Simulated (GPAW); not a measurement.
Entries from a set of simulations; values are calculated unless marked as measured.

```xyz
5
Lattice="2.772 0.000 0.000 0.000 2.772 0.000 0.000 0.000 24.029" Properties=species:S:1:pos:R:3 subject="Mg/Pt(100): work function by functional and basis" method="GPAW, PAW setups; slab in vacuum (and 2 further levels or steps)" program="GPAW 26.7.0" settings_of_one_run="mode pw, cutoff 400 eV, PBE, k mesh (11, 11), fermi-dirac smearing, smearing width 0.1 eV, nbands 200, dipole on, probe 5.8 Å" cost="10 runs, 54 min in all on 1 thread of AMD EPYC 7R13 (Zen 3), shared host (the runs of this entry)" notes="The in-plane lattice was kept as typed, which isn’t the functional’s own and leaves some strain; spin-orbit coupling and temperature are left out." work_function_upper_and_lower_face="3.904 and 5.646 eV" dipole_along_the_normal="0.0740 e Å"
Pt    1.386    1.386    8.000
Pt    0.000    0.000    9.960
Pt    1.386    1.386   11.971
Pt    0.000    0.000   14.061
Mg    1.386    1.386   15.898
```

[Logs are printed without paths, hosts, clocks, repeated set-up lines and the standing remarks that a program may print on its own settings, such as how far it seeks lower states.]

[Hosts, paths, dates, database ids (printed as entryN), source tags and the programs' standing remarks are cut or masked in the printed files.]
